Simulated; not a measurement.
# The potential step between two gates: 1T-GeClI under 1T-ZrS2, AB

Two oppositely charged gates put a neutral stack in a displacement field D. The voltage between them is D/ε₀ times an electrical distance, shorter than the real one because the stack screens.

Set-up. Plane waves with PAW datasets (the program's set soft_2), PBEsol-D3(BJ); isolated slab, charged sheets 4.5 Å from the outer atoms behind model barriers, atoms held. Voltages count from the uncharged case.

```tsv
run	D/ε₀ (V/nm)	step in an electron's potential, upper less lower gate (eV)
run 1	0.000	0.000
run 2	0.543	0.441
run 3	1.086	0.883
run 4	2.171	1.767
run 5	4.343	?
```

**Question.** What value belongs in the row marked “?”, and how far can the other rows tell?

A least-squares line through the 4 rows shown has slope 0.8140 and intercept −0.0005; no row lies more than 0.001 eV off it. The size of the slope, 0.814 nm, is the electrical distance; the sheets are 1.802 nm apart, and screening reaches beyond the outer atoms. At 4.343 it gives 0.8140 × 4.343 + (−0.0005) = 3.535 eV, beyond the rows fitted. Rounding and scatter of the rows alone allow about ±0.003 eV there.

The run itself gives 3.536 eV: a miss of +0.001 eV, or 0.0 % of the value. Screening stays linear to within 1 % over this range.

**Limits.** The gates are model sheets, not atoms. Spin-orbit coupling is left out, which changes the bands of elements this heavy.

Wall times in the study that this comes from, which may hold more runs than are used here (PBEsol-D3(BJ), ZrGeS2ICl, 6 atoms, cutoff 420 eV), all on 4 threads of AMD EPYC 7R43 (Zen 3), shared host:

| run | k-mesh | runs | wall time |
| --- | --- | --- | --- |
| cell relaxation | 12×12×1 | 1 | 2.2 min |
| SCF, bands and DOS | 24×24×1 | 3 | 96 s to 2 min each |
| SCF and bands | 24×24×1 | 2 | 1.8 to 1.9 min each |

[Logs are printed without paths, hosts, clocks, repeated set-up lines and the standing remarks that a program may print on its own settings, such as how far it seeks lower states.]
